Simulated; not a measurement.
# Simulated STM of Au(533)

What would an STM show on Au(533) at several biases?

Main program and level: unnamed code; plane-wave DFT, PBE, built-in PAW, in the first sound run; inputs show where later runs differ.

Most raw output is cut from this account.

### Step 1. The structure

The cell holds 11 atoms: 11 Au. Its edges and angles: a = 2.885 Å, b = 9.568 Å, c = 23.222 Å, α = 90.0°, β = 90.0°, γ = 98.7°. Vacuum lies along c.

### Step 2. Relaxing the slab

The structure is relaxed first, because levels and dipoles at a surface follow the positions of the outer atoms.

input.yaml

```yaml
crystal:
  lattice:
    - [2.88499567, 0.0, 0.0]
    - [-1.44249783, 9.45909087, 0.0]
    - [0.0, 0.0, 23.2219416696]
  atoms:
    - { symbol: Au, position: [0.11627907, 0.23255814, 0.3660331303] }
    - { symbol: Au, position: [0.48837209, 0.97674419, 0.3928265042] }
    - { symbol: Au, position: [0.86046512, 0.72093023, 0.4196198782] }
    - { symbol: Au, position: [0.23255814, 0.46511628, 0.4464132521] }
    - { symbol: Au, position: [0.60465116, 0.20930233, 0.4732066261] }
    - { symbol: Au, position: [0.97674419, 0.95348837, 0.5] }
    - { symbol: Au, position: [0.34883721, 0.69767442, 0.5267933739] }
    - { symbol: Au, position: [0.72093023, 0.44186047, 0.5535867479] }
    - { symbol: Au, position: [0.09302326, 0.18604651, 0.5803801218] }
    - { symbol: Au, position: [0.46511628, 0.93023256, 0.6071734958] }
    - { symbol: Au, position: [0.8372093, 0.6744186, 0.6339668697] }
kpoints:
  mp_grid: { grid: [10, 3, 1] }
hamiltonian:
  xc: pbe
scf:
  occupations: { method: fermi_dirac, width: 0.1 }
  convergence: { dr2_threshold: 1.0e-08 }
efield:
  axis: 3
  dipole_correction: true
  ramp_position: 0.97
  ramp_width: 0.06
relax:
  f_tol: 0.015
  max_steps: 90
  constraints: [{ sites: [0, 1, 2] }]
output:
  write_potential: true
  write_density: true
  volumetric_format: npy
```

The run is started by

```sh
$ dft run input.yaml --threads 4 --pin off --max-ram 12288MiB --backend cpu --events-out ev --progress --plain --runs-dir out
```

The job ended after 3.1 min (4 threads of Arm Neoverse V2, shared host; peak memory 2.1 GiB; 12 min of CPU time).

The steps of the relaxation:

```tsv
step	energy less that of the first step (eV)	largest force component (eV/Å)
1	0.0000	0.8357
2	-0.2662	0.2063
3	-0.3219	0.0944
4	-0.3320	0.0422
5	-0.3334	0.0076
```

The atoms that moved most (Å):

```tsv
atom	dx	dy	dz	length
Au8	0.001	-0.016	0.438	0.438
Au10	0.004	0.154	0.248	0.293
Au4	0.002	0.052	-0.250	0.255
Au11	0.004	0.205	0.019	0.206
Au9	0.004	0.036	0.202	0.205
Au5	0.002	0.168	0.098	0.195
Au7	0.002	-0.151	0.024	0.153
Au6	0.001	0.024	0.102	0.105
```

Numbers from this step:

```
energy at zero smearing        : -144640.0221 eV
work function, upper face      : 5.206 eV
work function, lower face      : 5.186 eV
dipole along the normal        : -0.003122 e·Å
step between the vacuum levels : 0.02070 eV
```

The relaxation took 5 steps and lowered the energy by 0.33 eV; the largest force on the free atoms ends at 0.0076 eV/Å.

The work function of the upper face is 5.21 eV.

### Step 3. Images and spectra

This step: plane-wave DFT, PBE, built-in PAW; Tersoff-Hamann images.

In the Tersoff-Hamann model the current follows the density of the states between the Fermi level and the bias, at the tip's place. That density is a faint tail, so the mesh is dense, empty bands are added and converged tightly, and narrow windows give the spectrum.

input.yaml

```yaml
crystal:
  lattice:
    - [2.88499567, -8.0e-10, 0.0]
    - [-1.4424978325, 9.4590908704, 0.0]
    - [0.0, 0.0, 23.2219416696]
  atoms:
    - { symbol: Au, position: [0.11627907, 0.23255814, 0.3660331303] }
    - { symbol: Au, position: [0.488372095, 0.97674419, 0.3928265042] }
    - { symbol: Au, position: [0.860465115, 0.72093023, 0.4196198782] }
    - { symbol: Au, position: [0.2361193704, 0.4706647009, 0.4356491761] }
    - { symbol: Au, position: [0.6141696605, 0.2270448739, 0.4774457221] }
    - { symbol: Au, position: [0.9784254639, 0.956045017, 0.5043890223] }
    - { symbol: Au, position: [0.3414921019, 0.6817449869, 0.5278134664] }
    - { symbol: Au, position: [0.7203923416, 0.4401212739, 0.5724487754] }
    - { symbol: Au, position: [0.0961996854, 0.1898503525, 0.5890901583] }
    - { symbol: Au, position: [0.4745964606, 0.9465512967, 0.6178728916] }
    - { symbol: Au, position: [0.8493697408, 0.6960732594, 0.6347965742] }
kpoints:
  mp_grid: { grid: [22, 8, 1] }
hamiltonian:
  xc: pbe
scf:
  occupations: { method: fermi_dirac, width: 0.05 }
  convergence: { dr2_threshold: 1.0e-09 }
  n_extra_bands: 23
efield:
  axis: 3
  dipole_correction: true
  ramp_position: 0.97
  ramp_width: 0.06
output:
  band_densities:
    - { e_range: [-0.05, 0] }
    - { e_range: [-0.4, 0] }
    - { e_range: [-1.2, 0] }
    - { e_range: [0, 0.05] }
    - { e_range: [0, 0.4] }
    - { e_range: [0, 1.2] }
    - { e_range: [-2.0, -1.8] }
    - { e_range: [-1.8, -1.6] }
    - { e_range: [-1.6, -1.4] }
    - { e_range: [-1.4, -1.2] }
    - { e_range: [-1.2, -1.0] }
    - { e_range: [-1.0, -0.8] }
    - { e_range: [-0.8, -0.6] }
    - { e_range: [-0.6, -0.4] }
    - { e_range: [-0.4, -0.2] }
    - { e_range: [-0.2, 0.0] }
    - { e_range: [0.0, 0.2] }
    - { e_range: [0.2, 0.4] }
    - { e_range: [0.4, 0.6] }
    - { e_range: [0.6, 0.8] }
    - { e_range: [0.8, 1.0] }
    - { e_range: [1.0, 1.2] }
    - { e_range: [1.2, 1.4] }
    - { e_range: [1.4, 1.6] }
    - { e_range: [1.6, 1.8] }
    - { e_range: [1.8, 2.0] }
  band_residual_tolerance: 0.0001
  dos: { projected: true, e_range: [-5, 4] }
  write_potential: true
  write_density: true
  volumetric_format: npy
```

The job ended after 5.5 min (4 threads; peak memory 6.8 GiB).

This step gave:

* energy at zero smearing: -144640.0008 eV
* work function, upper face: 5.203 eV
* work function, lower face: 5.182 eV
* dipole along the normal: -0.003099 e·Å
* decay constant at -0.05 V: 1.219 Å⁻¹
* decay constant at -0.4 V: 1.232 Å⁻¹
* decay constant at -1.2 V: 1.260 Å⁻¹
* decay constant at +0.05 V: 1.229 Å⁻¹
* decay constant at +0.4 V: 1.242 Å⁻¹
* decay constant at +1.2 V: 1.148 Å⁻¹
* step between the vacuum levels: 0.02055 eV

Tip height over the top atom over a1 and a2. Constant current at the density 9.747e-06 e/Å^3, sample bias +0.05 V.

Ten even steps from '_' (2.11 Å) to '@' (3.44 Å):
```
++++++++++++++++++++++++++++++++++++++++
****************************************
########################################
%%%%%%%%%%%%%%%%%%%%%%%%%%%%%%%%%%%%%%%%
@@@@@@@@@@@@@@@@@@@@@@@@@@@@@@@@@@@@@@@@
@@@@@@@@@@@@@@@@@@@@@@@@@@@@@@@@@@@@@@@@
@@@@@@@@@@@@@@@@@@@@@@@@@@@@@@@@@@@@@@@@
@@@@@@@@@@@@@@@@@@@@@@@@@@@@@@@@@@@@@@@@
%%%%%%%%%%%%%%%%%%%%%%%%%%%%%%%%%%%%%%%%
########################################
++++++++++++++++++++++++++++++++++++++++
----------------------------------------
....__________..........................
________________________________________
________________________________________
________________________________________
__........______________________________
....................________............
........................................
::::::::::::::::::::::::::::::::::::::::
------------------==========------------
============++++++++++++++++++==========
```
Columns: a1 from 0 to 0.95; rows upwards: a2 from 0 to 0.984.

Tip height over the top atom over a1 and a2. Constant current at the density 1.718e-04 e/Å^3, sample bias +1.2 V.

Values in Å, 12 rows by 16 columns, each cell a mean:
```
2.98 2.98 2.98 2.99 3.00 3.00 3.00 3.01 3.01 3.01 3.00 3.00 2.99 2.98 2.98 2.98
3.16 3.16 3.16 3.15 3.15 3.15 3.15 3.15 3.15 3.15 3.15 3.16 3.16 3.16 3.16 3.16
3.33 3.32 3.31 3.30 3.29 3.29 3.29 3.29 3.29 3.30 3.31 3.32 3.32 3.33 3.33 3.33
3.39 3.38 3.37 3.36 3.35 3.34 3.34 3.35 3.36 3.37 3.38 3.39 3.40 3.40 3.40 3.40
3.29 3.27 3.26 3.25 3.25 3.25 3.25 3.25 3.27 3.28 3.29 3.30 3.30 3.30 3.30 3.30
2.98 2.97 2.96 2.95 2.95 2.95 2.96 2.96 2.98 2.99 3.00 3.01 3.01 3.01 3.00 2.99
2.45 2.44 2.43 2.43 2.43 2.43 2.44 2.45 2.46 2.47 2.48 2.48 2.48 2.48 2.47 2.46
2.12 2.12 2.12 2.12 2.12 2.12 2.12 2.12 2.12 2.12 2.12 2.12 2.12 2.12 2.12 2.12
2.17 2.17 2.18 2.18 2.17 2.16 2.15 2.14 2.14 2.13 2.13 2.13 2.13 2.14 2.15 2.16
2.36 2.36 2.36 2.36 2.35 2.35 2.34 2.34 2.33 2.33 2.33 2.33 2.34 2.34 2.35 2.35
2.61 2.61 2.61 2.61 2.62 2.62 2.63 2.63 2.63 2.63 2.63 2.63 2.62 2.62 2.61 2.61
2.85 2.85 2.85 2.86 2.87 2.88 2.88 2.89 2.89 2.89 2.89 2.88 2.87 2.86 2.85 2.85
```
Columns: a1 from 0 to 0.95; rows upwards: a2 from 0 to 0.984.

Tip height over the top atom over a1 and a2. Constant current at the density 1.750e-06 e/Å^3, sample bias +1.2 V.

Ten even steps from '_' (4.33 Å) to '@' (5.30 Å):
```
****************************************
########################################
%%%%%%%%%%%%%%%%%%%%%%%%%%%%%%%%%%%%%%%%
@@@@@@@@@@@@@@@@@@@@@@@@@@@@@@@@@@@@@@@@
@@@@@@@@@@@@@@@@@@@@@@@@@@@@@@@@@@@@@@@@
@@@@@@@@@@@@@@@@@@@@@@@@@@@@@@@@@@@@@@@@
@@@@@@@@@@@@@@@@@@@@@@@@@@@@@@@@@@@@@@@@
@@@@@@@@@@@@@@@@@@@@@@@@@@@@@@@@@@@@@@@@
@@@@@@@@%%%%%%%%%%@@@@@@@@@@@@@@@@@@@@@@
%%%%%%%%%%%%%%%%%%%%%%%%%%%%%%%%%%%%%%%%
****************************************
++++++========++++++++++++++++++++++++++
----------------------------------------
........................................
________________________________________
________________________________________
________________________________________
........................................
::::::::::::----------------------::::::
========================================
++++++++++++++++++++++++++++++++++++++++
****************************************
```
Columns: a1 from 0 to 0.95; rows upwards: a2 from 0 to 0.984.

Tip height over the top atom over a1 and a2. Constant current at the density 4.693e-05 e/Å^3, sample bias -0.4 V.

Ten even steps from '_' (2.06 Å) to '@' (3.43 Å):
```
++++++++++++****************++++++++++++
**********####################**********
%%%%%%%%%%########################%%%%%%
%%%%%%%%%%%%%%%%%%%%%%%%%%%%%%%%%%%%%%%%
@@@@@@@@@@@@@@@@@@@@@@@@@@@@@@@@@@@@@@@@
@@@@@@@@@@@@@@@@@@@@@@@@@@@@@@@@@@@@@@@@
@@@@@@@@@@@@@@@@@@@@@@@@@@@@@@@@@@@@@@@@
@@@@@@@@@@@@@@@@@@@@@@@@@@@@@@@@@@@@@@@@
%%%%%%%%%%%%%%%%%%%%%%%%%%%%%%%%%%%%%%%%
########################################
++++++++++++++++++++++++++++++++++++++++
::::::::::::::::::::--------------------
______________________..............____
________________________________________
________________________________________
________________________________________
....................__________..........
........................................
::::::::::::::::::::::::::::::::::::::::
::::::::------------------------------::
========================================
++++++++++++++++++++++++++++++++++++++++
```
Columns: a1 from 0 to 0.95; rows upwards: a2 from 0 to 0.984.

Density over a1 and a2. Constant height 5 Å over the top atom, sample bias -0.4 V.

Ten even steps from '0' (0.48 × 1e-7 e/Å³) to '9' (8.16 × 1e-7 e/Å³):
```
33333333333333333333
44444444444444444444
66666666666666666666
77777777777777777777
99999999999999999999
99999999999999999999
99999999999999999999
88888888888888888888
66666666666666666666
55444444445555555555
33333333333333333333
11111111111111111111
00000000000000000000
00000000000000000000
00000000000000000000
00000000000000000000
00000000000000000000
00000000000000000000
00000000000000000000
00000000000000000000
11111111111111111111
22222222222222222222
```
Columns: a1 from 0 to 0.95; rows upwards: a2 from 0 to 0.984.

Local density of states 4 A over the top atom against energy, zero at the Fermi level; values in e/(Å³ eV):

```tsv
energy (eV)	mean over the cell	over Au (atom 11)
-1.90	5.2e-6	1.5e-5
-1.70	2.7e-6	7.3e-6
-1.50	2.5e-6	6.2e-6
-1.30	3.1e-6	6.1e-6
-1.10	4.6e-6	9.0e-6
-0.90	5.6e-6	1.1e-5
-0.70	4.9e-6	9.4e-6
-0.50	7.6e-6	1.7e-5
-0.30	1.2e-5	2.9e-5
-0.10	8.6e-6	2.1e-5
-0.03	2.0e-5	4.9e-5
0.03	1.7e-5	4.4e-5
0.10	5.8e-6	1.3e-5
0.30	9.7e-6	2.4e-5
0.50	8.5e-6	1.9e-5
0.70	2.2e-5	4.5e-5
0.90	1.9e-5	4.1e-5
1.10	2.3e-5	5.2e-5
1.30	2.5e-5	5.0e-5
1.50	2.4e-5	5.9e-5
1.70	5.1e-5	1.1e-4
1.90	3.3e-5	8.4e-5
```

States from 0 to 1.2 eV. Table of planar mean of the window's density by height over the top atom:

```tsv
height over the top atom (Å)	planar mean of the window's density (e/Å³)
1.50	0.00401
1.75	0.00248
2.00	0.00149
2.25	8.8e-4
2.50	5.2e-4
2.75	3.0e-4
3.00	1.7e-4
3.25	9.8e-5
3.50	5.6e-5
3.75	3.1e-5
4.00	1.8e-5
4.25	9.9e-6
4.50	5.6e-6
4.75	3.1e-6
5.00	1.8e-6
5.25	9.8e-7
5.50	5.5e-7
5.75	3.1e-7
6.00	1.7e-7
6.25	9.8e-8
6.50	5.5e-8
6.75	3.1e-8
```

Projected DOS per atom over height of the atomic layer and energy from the Fermi level. Layers: Au Au Au2 Au Au Au Au2 Au2 from below.

Ten even steps from '0' (0.10 states/eV) to '9' (3.60 states/eV), each cell a mean:
```
00000000
00000000
00000000
00000000
00000000
00000000
00000000
00000000
00000000
00000000
00000000
00000000
00000000
32322233
98679768
87665577
88755578
86644567
76655567
66655465
67667566
33555655
```
Columns: height of the atomic layer (Å) from 8.5 to 14.5 (not evenly spaced); rows upwards: energy from the Fermi level (eV) from -4.97 to 3.92.

Band density in the ca plane at fractional y = 0.956, with atoms of Au within 0.2 Å of it.

Ten steps, logarithmic in the rise over the least value, from '0' (0.00 × 1e-3 Å⁻³) to '9' (8.39 × 1e-3 Å⁻³), each cell a mean:
```
00000000112344444446889886444444433210000000
00000000123455555445667665445445543210000000
00000000123467788644444454357776653210000000
00000000123568898643444443368997754210000000
00000000123567898643444443358998754210000000
00000000123456677644444454356776653210000000
00000000122445445445667665444445543210000000
00000000112344444446889886444444433210000000
```
Columns run along c (16.0 Å, from fractional 0.16 to 0.85 of the cell), rows up along a (2.9 Å). Atoms in or near the plane, at fractional coordinates: Au at (0.39, 0.49), Au at (0.50, 0.98), Au at (0.62, 0.47).

Band density in the ca plane at fractional y = 0.956, with atoms of Au within 0.2 Å of it.

Ten steps, logarithmic in the rise over the least value, from '0' (0.00 × 1e-2 Å⁻³) to '9' (3.60 × 1e-2 Å⁻³), each cell a mean:
```
00000000112344444446889886434444443210000000
00000000123455566545668665445665543210000000
00000000123567788644556554357887654210000000
00000000123578898743445543368998764210000000
00000000123578898743455543368998754210000000
00000000123567788634556554357877653210000000
00000000123455555445678775445555543210000000
00000000112344444446899986434444433210000000
```
Columns run along c (16.0 Å, from fractional 0.16 to 0.85 of the cell), rows up along a (2.9 Å). Atoms in or near the plane, at fractional coordinates: Au at (0.39, 0.49), Au at (0.50, 0.98), Au at (0.62, 0.47).

Band density in the ca plane at fractional y = 0.956, with atoms of Au within 0.2 Å of it.

Ten steps, logarithmic in the rise over the least value, from '0' (0.00 Å⁻³) to '9' (0.13 Å⁻³), each cell a mean:
```
00000000112344554446889886434555432110000000
00000000112455676434678765346776543210000000
00000000123467798633456543358987653210000000
00000000123567898733444443368997753210000000
00000000123567898733445443368987753210000000
00000000123466788633456654357987653210000000
00000000112455666435678765345665543210000000
00000000112344554346889886434454432110000000
```
Columns run along c (16.0 Å, from fractional 0.16 to 0.85 of the cell), rows up along a (2.9 Å). Atoms in or near the plane, at fractional coordinates: Au at (0.39, 0.49), Au at (0.50, 0.98), Au at (0.62, 0.47).

By hand: a state at energy E under a flat barrier decays with κ = 0.512 √(barrier in eV) Å⁻¹. For the window at +0.05 V the mean barrier is 5.20 − (+0.03) = 5.18 eV, so κ = 1.17 Å⁻¹ for states at the zone centre; the fit gives 1.23 Å⁻¹. It is larger, as for states with momentum along the surface, which decay faster.

Over the biases and setpoints the corrugation runs from 0.95 to 1.4 Å.

(Part 1 of 2 ends here.)

[Logs are printed without paths, hosts, clocks, repeated set-up lines and the standing remarks that a program may print on its own settings, such as how far it seeks lower states.]

[Hosts, paths, dates, database ids (printed as entryN), source tags and the programs' standing remarks are cut or masked in the printed files.]
